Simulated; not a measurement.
Records of electronic-structure calculations.

```xyz
3
Lattice="3.493 0.000 0.000 -1.746 3.025 0.000 0.000 0.000 4.883" Properties=species:S:1:pos:R:3 pbc="T T T" subject="Tc of BaNiB in the AlB2 type from its phonons" method="DFT LDA, scalar-relativistic, plane waves, PAW; PAW set soft_1" program="unnamed code" settings_of_one_run="cutoff 420 eV, 9×9×6 k-mesh, Methfessel-Paxton occupations, smearing width 0.2 eV, 18×18×8 scattering mesh, 3×3×2 q-mesh, PAW set soft 1" cost="9 runs, 34 min in all on 4 threads of Arm Neoverse V1, shared host (the runs of this entry)" notes="The structure was built from a prototype and need not be the compound’s stable phase. In doubt: the program doubts the meshes or the phonons of the coupling sums (in some of the runs), which bears on λ, Tc and transport values. This run has no spin polarisation, although Ni can carry a moment. The program’s warnings: eigensolver not converged and vibrations at or below zero. The resistivity is not converged: the component that moves most changes by 133 % between the two finest meshes at 300 K. The structure is a hand-built model. The run’s transport test calls it not converged in the mesh; ρ(300 K) moves by 133 % in the component that moves most. The compound is a prototype filled by a generator; whether it can be made, and whether it orders so, was not tested. μ* is a typed number, phonons are harmonic, and spin fluctuations are left out; at μ* = 0.13 McMillan’s formula turns 1 % in λ into about 2.0 % in Tc." meshes="q 3×3×2, k 9×9×6, scattering 18×18×8" coupling_constant_lambda="0.907" log_mean_phonon_energy_omega_log="11.8 meV" allen_dynes_tc_at_mu_star_0p1="8.7 K" allen_dynes_tc_at_mu_star_0p13="7.23 K" anisotropic_eliashberg_tc_at_mu_star_0p1="7.99 K" anisotropic_eliashberg_tc_at_mu_star_0p13="6.48 K"
Ba    0.000    0.000    0.000
B     0.000    2.016    2.441
Ni    1.746    1.008    2.441
```

[Logs are printed without paths, hosts, clocks, repeated set-up lines and the standing remarks that a program may print on its own settings, such as how far it seeks lower states.]

[Hosts, paths, dates, database ids (printed as entryN), source tags and the programs' standing remarks are cut or masked in the printed files.]
